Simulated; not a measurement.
# Simulated STM of Cu(311), part 3 of 3

Aim: Tersoff-Hamann images and vacuum spectra of Cu(311).

Plane-wave DFT, LDA, built-in PAW (the session's first sound run).

So far, work function, upper face (eV): step 2 (relaxation) 4.84; step 3 (images and spectra) 4.85.

### 4. The same run with other settings

Level of this step: plane-wave DFT, LDA, built-in PAW; Tersoff-Hamann images.

A run with a changed input: it repeats the earlier run that gave the images with kpoints.mp_grid.grid from [24, 14, 1] to [6, 4, 1]; its output block differs too.

Input file input.yaml:

```yaml
crystal:
  lattice:
    - [2.55265548, 0.0, 0.0]
    - [-1.27632774, 4.23310022, 0.0]
    - [0.0, 0.0, 25.7076476314]
  atoms:
    - { symbol: Cu, position: [0.81818182, 0.63636364, 0.3306409097] }
    - { symbol: Cu, position: [0.09090909, 0.18181818, 0.3729806823] }
    - { symbol: Cu, position: [0.363636365, 0.72727273, 0.4153204549] }
    - { symbol: Cu, position: [0.6379194196, 0.2760753045, 0.4543962592] }
    - { symbol: Cu, position: [0.9142615573, 0.8293127555, 0.4943525851] }
    - { symbol: Cu, position: [0.1913478103, 0.3837521232, 0.5349420676] }
    - { symbol: Cu, position: [0.4654783071, 0.9325069593, 0.5733784198] }
    - { symbol: Cu, position: [0.7494851419, 0.5002058829, 0.6164390737] }
    - { symbol: Cu, position: [0.0248109349, 0.0519306004, 0.6489813615] }
kpoints:
  mp_grid: { grid: [6, 4, 1] }
hamiltonian:
  xc: lda
scf:
  occupations: { method: fermi_dirac, width: 0.05 }
  convergence: { dr2_threshold: 1.0e-09 }
  n_extra_bands: 20
efield:
  axis: 3
  dipole_correction: true
  ramp_position: 0.97
  ramp_width: 0.06
output:
  band_densities: [{ e_range: [-0.7, 0] }, { e_range: [0, 0.7] }]
  write_potential: true
  write_density: true
  volumetric_format: npy
```

Run with:

```
> dft run input.yaml --threads 4 --pin off --max-ram 6144MiB --backend cpu --events-out ev --progress --plain --runs-dir out
```

Numbers of over 12 decimals in the logs are rounded to 6 here.

Output:

```text
[...]
Crystal: 9 atoms, lattice volume = 277.788 Å³
Basis set: ecut = 420 eV, 5475 PW (Γ)
Bands: 106, of which v1, the nominal top of the filled ones, is band 86 counted from 1 (85 counted from 0)
Symmetry: 1 space group operations
[...]
k-points: 14 of 24 (time reversal used)
[...]
SCF iter   1: F=—  HF=-58998.466812 eV  |F-HF|=—  |Δ(HF+E_count)|=         —  Δρ=1.46e-2  dr2=3.73e-1  ethr=1.77e-3  p=-0.005 e·Å  D=-3.27e-3 V/Å  ΔV_dip=0.08 eV  dr2_dipole=2.93e-2  V_vac-E_F(+/−)=4.70/4.61 eV  ⟨swp⟩=7.9  Hψ=6462  notcnv=0  defer=92
[...]
SCF iter  15: F=-58998.403178 eV  HF=-58998.403178 eV  |F-HF|=1.38e-10  |Δ(HF+E_count)|=   4.51e-9  Δρ=2.77e-7  dr2=1.46e-10  ethr=1.00e-12  p=-0.004 e·Å  D=-2.69e-3 V/Å  ΔV_dip=0.07 eV  dr2_dipole=7.22e-12  V_vac-E_F(+/−)=4.89/4.82 eV  ⟨swp⟩=13.4  Hψ=5938  notcnv=0
SCF 1 converged in 15 iterations: F = -58998.403178 eV  dr2 = 1.46e-10
[...]
SCF converged after 15 iterations
Free energy (F): -58998.403178 eV
[...]
Internal energy: -58998.372309 eV  (E = F + TS)
E sigma→0 (E₀):  -58998.387744 eV
Entropy (-TS):   -0.030869 eV (-3.430 meV/atom)
Fermi energy:    3.276453 eV
Dipole field:    D = -0.002695 V/Å  (p = -0.004138 e·Å, saw-weighted, corrected)
Work function:   Φ+ = 4.8867 eV   Φ− = 4.8174 eV
[...]
--- Band table (eV; the first three rows and the last of 14) ---
  k-point 0: bands = [... 82 lower, 1.7784, 1.8041, 1.8370, 2.9270, 3.0014, 4.4310, 4.9211, 5.7277, ... 16 higher]
  k-point 1: bands = [... 82 lower, 1.8049, 1.8080, 1.8216, 1.8463, 2.5962, 3.2053, 3.7832, 4.8042, ... 16 higher]
  k-point 2: bands = [... 82 lower, 1.8047, 1.8171, 1.8398, 1.8752, 1.8839, 2.4962, 2.9646, 3.9686, ... 16 higher]
  k-point 13: bands = [... 82 lower, 3.1049, 3.2630, 3.6475, 4.4044, 4.9782, 5.6429, 6.1392, 6.8033, ... 16 higher]
--- Band densities, each state counted as filled ---
  window                                       electrons  max residual (eV)  cut levels
  e_range: [-0.7, 0]                            2.583333             2.7e-6           0
  e_range: [0, 0.7]                             1.916667             1.8e-4           0
```

It took 35 s on 4 threads of Arm Neoverse N1, shared host; peak memory 1 GiB.

| quantity | this run | earlier run | difference |
| --- | --- | --- | --- |
| work function, upper face (eV) | 4.887 | 4.848 | 0.039 |
| work function, lower face (eV) | 4.817 | 4.778 | 0.039 |
| dipole along the normal (e·Å) | -0.004138 | -0.004168 | 3.1e-5 |
| decay constant at -0.7 V (Å⁻¹) | 1.168 | 1.174 | -0.0053 |
| corrugation at -0.7 V, setpoint from 2.5 Å (Å) | 0.4277 | 0.3778 | 0.050 |
| decay constant at +0.7 V (Å⁻¹) | 1.159 | 1.158 | 2.2e-4 |
| corrugation at +0.7 V, setpoint from 2.5 Å (Å) | 0.3975 | 0.4011 | -0.0036 |

What moves beyond 0.01 in its unit (for the dipole 0.5 % and 5e-5 e·Å, for corrugations under 0.1 Å a tenth of their size): corrugation at -0.7 V, setpoint from 2.5 Å (+0.0498 Å), work function, lower face (+0.0394 eV) and work function, upper face (+0.0389 eV).

The change shows in the results, which are not taken further.

### 5. Varying the input

An input spoilt on purpose, to show how the run answers: it repeats the earlier run that gave the images with basis.ecutrho_ratio to 1, and scf.max_iter set to 50; its output block differs too.

Edit input.yaml of step 4 so:

```diff
@@ -16,3 +16,3 @@
 kpoints:
-  mp_grid: { grid: [6, 4, 1] }
+  mp_grid: { grid: [24, 14, 1] }
 hamiltonian:
@@ -23,2 +23,3 @@
   n_extra_bands: 20
+  max_iter: 50
 efield:
@@ -33 +34,3 @@
   volumetric_format: npy
+basis:
+  ecutrho_ratio: 1
```

Output:

```text
Warning: basis.ecutrho_ratio = 1 (ecutrho = 420 eV) is below the records' recommended 1680 eV
settings of this run that can trade accuracy for cost: basis.ecutrho_ratio < 4. Do not mix this run's numbers with those of runs without the same settings; the input reference describes each key
[...]
Crystal: 9 atoms, lattice volume = 277.788 Å³
Basis set: ecut = 420 eV, 5475 PW (Γ)
Bands: 106, of which v1, the nominal top of the filled ones, is band 86 counted from 1 (85 counted from 0)
Symmetry: 1 space group operations
[...]
k-points: 170 of 336 (time reversal used)
[...]
SCF iter   1: F=—  HF=-59018.677860 eV  |F-HF|=—  |Δ(HF+E_count)|=         —  Δρ=3.87e-3  dr2=9.90e-2  ethr=1.77e-3  p=-0.008 e·Å  D=-5.10e-3 V/Å  ΔV_dip=0.13 eV  dr2_dipole=2.53e-2  V_vac-E_F(+/−)=4.83/4.71 eV  ⟨swp⟩=7.3  Hψ=76118  notcnv=0  defer=1110
[...]
SCF iter  13: F=-59018.677963 eV  HF=-59018.677963 eV  |F-HF|=7.28e-12  |Δ(HF+E_count)|=  2.55e-10  Δρ=3.03e-7  dr2=2.78e-10  ethr=1.00e-12  p=-0.006 e·Å  D=-3.80e-3 V/Å  ΔV_dip=0.10 eV  dr2_dipole=5.39e-12  V_vac-E_F(+/−)=4.71/4.61 eV  ⟨swp⟩=13.5  Hψ=83717  notcnv=0
WARN: efield: at this solve's end the planar-averaged density reaches 9.86e-4 e/Å³ inside the ramp window [0.9311, 0.0689] (bound 1e-5 e/Å³), and -6.32e-4 e/Å³ on another of its planes; the window's nearer edge stands 6.73 Å from this solve's nearest atom along the axis. Its work functions, free energy, forces, stress, dipole, levels and responses can be off, and this figure does not tell by how much. The cell may have no vacuum along `efield.axis`. A short vacuum, a low `basis.ecutwfc` or `basis.ecutrho_ratio` and negative occupations (`scf.occupations.method`) can put density there. See the manual's quickstart, § The vacuum guard
SCF 1 converged in 13 iterations: F = -59018.677963 eV  dr2 = 2.78e-10
[...]
SCF converged after 13 iterations
Free energy (F): -59018.677963 eV
[...]
Internal energy: -59018.651610 eV  (E = F + TS)
E sigma→0 (E₀):  -59018.664786 eV
Entropy (-TS):   -0.026353 eV (-2.928 meV/atom)
Fermi energy:    3.388063 eV
Dipole field:    D = -0.003805 V/Å  (p = -0.005841 e·Å, saw-weighted, corrected)
Work function:   Φ+ = 4.7065 eV   Φ− = 4.6135 eV
[...]
Vacuum region:   at the solve's end the planar-averaged density reaches 9.86e-4 e/Å³ inside the ramp window [0.9311, 0.0689] (bound 1e-5 e/Å³), and -6.32e-4 e/Å³ on another of its planes
[...]
--- Band table (eV; the first three rows and the last of 170) ---
  k-point 0: bands = [... 82 lower, 1.8123, 1.8500, 1.8736, 3.0183, 3.0992, 4.5189, 5.0457, 5.8189, ... 16 higher]
  k-point 1: bands = [... 82 lower, 1.8109, 1.8519, 1.8752, 2.8070, 3.0907, 4.2138, 5.0457, 5.6567, ... 16 higher]
  k-point 2: bands = [... 82 lower, 1.8177, 1.8546, 1.8799, 2.3522, 3.1084, 3.6151, 4.9747, 5.0963, ... 16 higher]
  k-point 169: bands = [... 82 lower, 3.1622, 3.3359, 3.7358, 4.4983, 5.0694, 5.7381, 6.2279, 6.8940, ... 16 higher]
--- Band densities, each state counted as filled ---
  window                                       electrons  max residual (eV)  cut levels
  e_range: [-0.7, 0]                            2.077381             3.6e-6           0
  e_range: [0, 0.7]                             1.922619             5.0e-4           0
  cut as the run's density is: basis.ecutrho_ratio is under 4
[...]
```

Wall time 6.9 min (4 threads); peak memory 4.5 GiB; 27 min of CPU time.

| quantity | this run | earlier run | difference |
| --- | --- | --- | --- |
| work function, upper face (eV) | 4.706 | 4.848 | -0.14 |
| work function, lower face (eV) | 4.613 | 4.778 | -0.16 |
| dipole along the normal (e·Å) | -0.005841 | -0.004168 | -0.0017 |
| corrugation at -0.7 V, setpoint from 2.5 Å (Å) | 0.5740 | 0.3778 | 0.20 |
| decay constant at +0.7 V (Å⁻¹) | 1.123 | 1.158 | -0.035 |
| corrugation at +0.7 V, setpoint from 2.5 Å (Å) | 0.5091 | 0.4011 | 0.11 |

What moves beyond 0.01 in its unit (for the dipole 0.5 % and 5e-5 e·Å, for corrugations under 0.1 Å a tenth of their size): dipole along the normal (-0.00167 e·Å), corrugation at -0.7 V, setpoint from 2.5 Å (+0.196 Å), work function, lower face (-0.164 eV), work function, upper face (-0.141 eV) and corrugation at +0.7 V, setpoint from 2.5 Å (+0.108 Å), among others.

With this change the program also warns of density in the ramp of the sawtooth; these numbers are not the system's.

### 6. Summary of results

- work function: 4.85 eV
- filled states, sample bias -0.2 V, setpoint the mean density at 2.5 Å: corrugation 0.37 Å, highest over Cu
- filled states, sample bias -0.2 V, setpoint the mean density at 4 Å: corrugation 0.14 Å, highest over Cu
- filled states, sample bias -0.7 V, setpoint the mean density at 2.5 Å: corrugation 0.38 Å, highest over Cu
- filled states, sample bias -0.7 V, setpoint the mean density at 4 Å: corrugation 0.14 Å, highest over Cu
- filled states, sample bias -1.5 V, setpoint the mean density at 2.5 Å: corrugation 0.40 Å, highest over Cu
- filled states, sample bias -1.5 V, setpoint the mean density at 4 Å: corrugation 0.16 Å, highest over Cu
- empty states, sample bias +0.2 V, setpoint the mean density at 2.5 Å: corrugation 0.36 Å, highest over Cu
- empty states, sample bias +0.2 V, setpoint the mean density at 4 Å: corrugation 0.15 Å, highest over Cu
- empty states, sample bias +0.7 V, setpoint the mean density at 2.5 Å: corrugation 0.40 Å, highest over Cu
- empty states, sample bias +0.7 V, setpoint the mean density at 4 Å: corrugation 0.19 Å, highest over Cu
- empty states, sample bias +1.5 V, setpoint the mean density at 2.5 Å: corrugation 0.44 Å, highest over Cu
- empty states, sample bias +1.5 V, setpoint the mean density at 4 Å: corrugation 0.23 Å, highest over Cu

What this shows: The bright spots lie over Cu in the filled states and over Cu in the empty states, with corrugations from 0.14 to 0.44 Å. Between 3 and 5 Å the density falls as exp(−2κz) with κ from 1.15 to 1.21 Å⁻¹, so the current drops by a factor of 9.9 to 11 per ångström. On this stepped face the corrugation is mostly the profile of the step. The Tersoff-Hamann model takes an s-wave tip and leaves out forces between tip and sample. Images nearer than 3 Å are at the edge of what it can describe. The in-plane cell was held at the value typed in, not relaxed.

[Logs are printed without paths, hosts, clocks, repeated set-up lines and the standing remarks that a program may print on its own settings, such as how far it seeks lower states.]

[Hosts, paths, dates, database ids (printed as entryN), source tags and the programs' standing remarks are cut or masked in the printed files.]
